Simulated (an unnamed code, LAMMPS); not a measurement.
# Li+ BF4- in gamma-butyrolactone and acetonitrile and diethyl carbonate at 480 K (102 atoms): cheaper and dearer calculations compared, part 2 of 5

One fixed geometry of Li+ BF4- in gamma-butyrolactone and acetonitrile and diethyl carbonate at 480 K (102 atoms) is solved on a ladder of settings. A setting counts as converged where the r.m.s. difference of forces stays under 1 % of the r.m.s. force.

unnamed code; Kohn-Sham DFT, PBE+D4, PAW (set soft_2), plane waves.

The cell: 30 C, 12 O, 50 H, 4 N, 1 B, 4 F and 1 Li. The network of contacts between molecules at the start is that of the classical potential that made the cell. The density was typed from a rule of thumb and may lie off the real one at this temperature. Only the Γ point is sampled in the main run, in a cell whose shortest periodic width is 11 Å.

So far. Step 3 (Plane-wave single point): The r.m.s. force component of 1.3 eV/Å and the pressure of 2.2 GPa set the scale for the differences below.

## 4. Dispersion D3(BJ)

One dispersion term is swapped for another; the reference holds D4. Such a term doesn't depend on the density, so the levels stay.

This step: Kohn-Sham DFT, PBE+D3(BJ), PAW (set soft_2), plane waves (unnamed code).

File input.yaml:

```yaml
crystal:
  lattice:
    - [10.91841, 0.0, 0.0]
    - [0.0, 10.91841, 0.0]
    - [0.0, 0.0, 10.91841]
  atoms:
    [... the 102 atom lines of step 3 ...]
kpoints:
  mp_grid: { grid: [1, 1, 1] }
hamiltonian:
  xc: pbe
  dispersion: d3bj
scf:
  occupations: { method: fixed }
output:
  forces: true
  stress: true
  populations: true
  dos:
    method: { smearing: { sigma: 0.08 } }
    de: 0.1
    projected: { site_lists: { B: [B], C: [C], F: [F], H: [H], Li: [Li] } }
  eigenvalues: true
```

Started as:

```sh
dft run input.yaml --threads 4 --pin off --max-ram 8192MiB --backend cpu --events-out ev --progress --plain --runs-dir out
```

Log:

```text
[...]
Crystal: 102 atoms, lattice volume = 1301.602 Å³
Basis set: ecut = 420 eV, 25413 PW (Γ), exchange–correlation on 150×150×150 points (8 copies of the dense FFT grid, shifted against one another)
Bands: 250, of which v1, the nominal top of the filled ones, is band 148 counted from 1 (147 counted from 0)
Symmetry: 1 space group operations
[...]
k-points: 1
[...]
SCF iter   1: F=—  HF=-20265.753127 eV  |F-HF|=—  |Δ(HF+E_count)|=         —  Δρ=4.78e-3  dr2=4.27e-1  ethr=1.77e-3  ⟨swp⟩=5.0  Hψ=874  notcnv=0  defer=99
[...]
SCF iter  10: F=—  HF=-20265.651134 eV  |F-HF|=—  |Δ(HF+E_count)|=   6.39e-8  Δρ=3.03e-6  dr2=1.29e-7  ethr=2.05e-10  ⟨swp⟩=2.0  Hψ=298  notcnv=0  defer=100
SCF iter  11: F=-20265.651134 eV  HF=-20265.651134 eV  |F-HF|=1.05e-8  |Δ(HF+E_count)|=   1.09e-8  Δρ=1.26e-6  dr2=2.28e-8  ethr=3.38e-11  ⟨swp⟩=19.0  Hψ=2046  notcnv=0
SCF 1 converged in 11 iterations: F = -20265.651134 eV  dr2 = 2.28e-8
[...]
SCF converged after 11 iterations
Free energy (F): -20265.651134 eV
[...]
Internal energy: -20265.651134 eV  (E = F + TS)
E sigma→0 (E₀):  -20265.651134 eV
Fermi energy:    -1.921778 eV
[...]
Σ components = -20265.651134   (vs F -20265.651134, Δ=0.00e0)
--- Forces (eV/Å), atoms counted from 1 ---
  atom   1  C      0.66817612     1.93973132     0.40446637
  atom   2  C     -0.42161618    -3.83365718    -1.71381428
  atom   3  O     -1.18426232     2.17910120     0.56228658
  atom   4  C      1.52011686    -0.81494869    -1.66009985
[...]
atom 102  Li    -0.15489742     0.52112983    -0.44157786
  max |Σ_I F_I| component: 8.78e-5 eV/Å
--- Stress (GPa, compression-positive) ---
        1.566435       0.596922       0.019033
        0.596920       2.151941       0.236347
        0.019031       0.236350       2.683407
  P = ⅓ Tr σ = 2.1339 GPa (21.339 kbar)
--- Band table (eV) ---
[...]
--- Löwdin populations: 102 sites ---
  site symbol       q [e]
     0      C      4.4878
     1      C      4.0585
     2      O      6.2714
[...]
101     Li      2.2266
  spilling = 0.013470 (of n_electrons = 296.000000)
```

It took 12 s on 4 threads of Arm Neoverse V2, shared host; peak memory 1.4 GiB.

Forces differ from the reference by 4.2 meV/Å r.m.s., 0.33 % of their size; the pressure by -0.028 GPa.

## 5. Cutoff 600 eV

A higher cutoff tests whether the basis of the reference is converged. It goes from 420 to 600 eV.

This step: Kohn-Sham DFT, PBE+D4, PAW (set soft_2), plane waves (unnamed code).

input.yaml, the sections that differ from step 4:

```yaml
hamiltonian:
  xc: pbe
  dispersion: d4
output:
  forces: true
  stress: true
  populations: intrinsic
  dos:
    method: { smearing: { sigma: 0.15 } }
    de: 0.1
    projected: { site_lists: { B: [B], C: [C], F: [F], H: [H], Li: [Li] } }
  eigenvalues: true
basis:
  ecutwfc: "600 eV"
# crystal, kpoints, scf: as in step 4
```

Log:

```text
[...]
Crystal: 102 atoms, lattice volume = 1301.602 Å³
Basis set: ecut = 600 eV, 43507 PW (Γ), exchange–correlation on 180×180×180 points (8 copies of the dense FFT grid, shifted against one another)
Bands: 250, of which v1, the nominal top of the filled ones, is band 148 counted from 1 (147 counted from 0)
Symmetry: 1 space group operations
[...]
k-points: 1
[...]
SCF iter   1: F=—  HF=-20265.850468 eV  |F-HF|=—  |Δ(HF+E_count)|=         —  Δρ=4.90e-3  dr2=4.29e-1  ethr=1.77e-3  ⟨swp⟩=5.0  Hψ=874  notcnv=0  defer=99
[...]
SCF iter  10: F=—  HF=-20265.747029 eV  |F-HF|=—  |Δ(HF+E_count)|=   6.76e-8  Δρ=2.94e-6  dr2=1.21e-7  ethr=2.06e-10  ⟨swp⟩=2.0  Hψ=298  notcnv=0  defer=100
SCF iter  11: F=-20265.747029 eV  HF=-20265.747029 eV  |F-HF|=1.12e-8  |Δ(HF+E_count)|=   9.00e-9  Δρ=1.28e-6  dr2=2.33e-8  ethr=3.38e-11  ⟨swp⟩=19.0  Hψ=2075  notcnv=0
SCF 1 converged in 11 iterations: F = -20265.747029 eV  dr2 = 2.33e-8
[...]
SCF converged after 11 iterations
Free energy (F): -20265.747029 eV
[...]
Internal energy: -20265.747029 eV  (E = F + TS)
E sigma→0 (E₀):  -20265.747029 eV
Fermi energy:    -1.922427 eV
[...]
Σ components = -20265.747029   (vs F -20265.747029, Δ=0.00e0)
--- Forces (eV/Å), atoms counted from 1 ---
  atom   1  C      0.67754669     1.93926617     0.39864531
  atom   2  C     -0.43101665    -3.81958221    -1.71399902
  atom   3  O     -1.18393922     2.18575287     0.56006364
  atom   4  C      1.52567666    -0.81297144    -1.65759750
[...]
atom 102  Li    -0.13588283     0.49604091    -0.44215518
  max |Σ_I F_I| component: 8.53e-5 eV/Å
--- Stress (GPa, compression-positive) ---
        1.569570       0.593640       0.019971
        0.593638       2.163039       0.241790
        0.019969       0.241793       2.693223
  P = ⅓ Tr σ = 2.1419 GPa (21.419 kbar)
--- Band table (eV) ---
[...]
--- intrinsic populations: 102 sites ---
  site symbol       q [e]
     0      C      4.5627
     1      C      4.1280
     2      O      6.3286
[...]
101     Li      2.2283
  spilling = 0.000000 (of n_electrons = 296.000000)
```

The job ended after 19 s (4 threads; peak memory 2.1 GiB).

Forces differ from the reference by 5.4 meV/Å r.m.s., 0.43 % of their size, within a tolerance of 1 %; the energy by -3.4 meV/atom and the pressure by -0.020 GPa. It took 19 s and 11 cycles; the reference's time can't be set against it, since the two runs asked for unlike analyses.

## 6. Support functions high

The cell is solved in localised support functions.

This step: Kohn-Sham DFT, PBE+D4, PAW (set soft_2), localised support functions (high) (unnamed code).

input.yaml, the sections that differ from step 5:

```yaml
scf:
  occupations: { method: fixed }
  eigensolver: { kind: { support_functions: { accuracy: high } } }
  max_iter: 150
output:
  forces: true
  stress: true
  populations: true
  dos:
    method: { smearing: { sigma: 0.15 } }
    de: 0.1
    projected: { site_lists: { B: [B], C: [C], F: [F], H: [H], Li: [Li] } }
  eigenvalues: true
# crystal, kpoints, hamiltonian: as in step 5
# basis: removed
```

Log:

```text
Warning: scf.eigensolver.kind.support_functions: disabling space-group detection — the functions' gradient is summed over unrotated k-points, so no spatial operation reduces the k-mesh or symmetrises the density; time reversal is kept, so that k and −k are solved as one point where they differ and the mesh holds both, and exact exchange and, on two spinor components, a DFT+U term hold to it where the run has them: [...]
Warning: basis.ecutwfc = 795 eV, auto-derived: no grid that the accuracy of the support functions lays serves the files at the lower one that their records recommend; a deck with other species or settings can derive another value
settings of this run that can trade accuracy for cost: scf.eigensolver.kind.support_functions [...]
Engine: dft, aarch64-unknown-linux-gnu
Pseudopotentials: kind: paw
Pseudopotential: C, paw, valence charge 4, recommended cutoff 420 eV (normal), C.paw
Pseudopotential: O, paw, valence charge 6, recommended cutoff 420 eV (normal), O.paw
Pseudopotential: H, paw, valence charge 1, recommended cutoff 420 eV (normal), H.paw
Pseudopotential: N, paw, valence charge 5, recommended cutoff 420 eV (normal), N.paw
Pseudopotential: B, paw, valence charge 3, recommended cutoff 420 eV (normal), B.paw
Pseudopotential: F, paw, valence charge 7, recommended cutoff 420 eV (normal), F.paw
Pseudopotential: Li, paw, valence charge 3, recommended cutoff 420 eV (normal), Li.paw
[... 5 lines on functional and potentials left out ...]
Error: memory limit exceeded: the `scf loop` phase needs 13.56 GiB against the run's memory maximum of 8.00 GiB; largest carriers: support functions 9.19 GiB, kept support functions 1.66 GiB, density mixer 0.87 GiB, ion tables 0.68 GiB, unmodelled-tail allowance 0.36 GiB; [...]
with nothing else changed it takes a maximum of at least 13.56 GiB, with nothing to spare, and 14.92 GiB leaves up to a tenth: --max-ram 14.92GiB where that set the maximum, else more of the term that did, and with no share typed, where 14.92 GiB is over 0.88 of the host's memory or its container's limit, [...]
```

Elapsed: 8.5 s, on 4 threads; peak memory 0.74 GiB.

The run ended with an error.

The program's message: “Error: memory limit exceeded: the `scf loop` phase needs 13.56 GiB against the run's memory maximum of 8.00 GiB; largest carriers: support functions 9.19 GiB, kept support functions 1.66 GiB, density …”

The refusal is over memory: the job needs 13.56 GiB where 8.00 GiB were allowed.

## 7. Support functions high

After the refusal for memory the run is tried again with basis.xc_grid typed, in the hope of saving memory. Against the reference, the basis becomes support functions and the exchange-correlation grid changes.

input.yaml, as its differences from that of step 6:

```diff
@@ -25 +25,3 @@
   eigenvalues: true
+basis:
+  xc_grid: 1
```

Log:

```text
Warning: scf.eigensolver.kind.support_functions: disabling space-group detection — the functions' gradient is summed over unrotated k-points, so no spatial operation reduces the k-mesh or symmetrises the density; time reversal is kept, so that k and −k are solved as one point where they differ and the mesh holds both, and exact exchange and, on two spinor components, a DFT+U term hold to it where the run has them: [...]
Warning: basis.ecutwfc = 795 eV, auto-derived: no grid that the accuracy of the support functions lays serves the files at the lower one that their records recommend; a deck with other species or settings can derive another value
Warning: support functions under the default level of basis.xc_grid: at basis.xc_grid: 1 exchange and correlation are summed on fewer points, where forces can miss the bounds of the functions' level; take no difference of energies between a run at 1 and one at another level, and run at basis.xc_grid: [...]
settings of this run that can trade accuracy for cost: scf.eigensolver.kind.support_functions [...]
Engine: dft, aarch64-unknown-linux-gnu
Pseudopotentials: kind: paw
Pseudopotential: C, paw, valence charge 4, recommended cutoff 420 eV (normal), C.paw
Pseudopotential: O, paw, valence charge 6, recommended cutoff 420 eV (normal), O.paw
Pseudopotential: H, paw, valence charge 1, recommended cutoff 420 eV (normal), H.paw
Pseudopotential: N, paw, valence charge 5, recommended cutoff 420 eV (normal), N.paw
Pseudopotential: B, paw, valence charge 3, recommended cutoff 420 eV (normal), B.paw
Pseudopotential: F, paw, valence charge 7, recommended cutoff 420 eV (normal), F.paw
Pseudopotential: Li, paw, valence charge 3, recommended cutoff 420 eV (normal), Li.paw
[... 5 lines on functional and potentials left out ...]
Error: memory limit exceeded: the `scf loop` phase needs 13.50 GiB against the run's memory maximum of 8.00 GiB; largest carriers: support functions 9.19 GiB, kept support functions 1.66 GiB, density mixer 0.87 GiB, iteration grids 0.50 GiB, ion tables 0.45 GiB; wavefunction blocks cannot be spilled: a run on support functions holds no wavefunction block
with nothing else changed it takes a maximum of at least 13.51 GiB, with nothing to spare, and 14.86 GiB leaves up to a tenth: --max-ram 14.86GiB where that set the maximum, else more of the term that did, and with no share typed, where 14.86 GiB is over 0.88 of the host's memory or its container's limit, [...]
```

The job ended after 8.6 s (4 threads; peak memory 0.76 GiB).

The run ended with an error.

The program's message: “Error: memory limit exceeded: the `scf loop` phase needs 13.50 GiB against the run's memory maximum of 8.00 GiB; largest carriers: support functions 9.19 GiB, kept support functions 1.66 GiB, density …”

The refusal is over memory: the job needs 13.50 GiB where 8.00 GiB were allowed.

(Part 2 of 5 ends here.)

[Logs are printed without paths, hosts, clocks, repeated set-up lines and the standing remarks that a program may print on its own settings, such as how far it seeks lower states.]

[Hosts, paths, dates, database ids (printed as entryN), source tags and the programs' standing remarks are cut or masked in the printed files.]
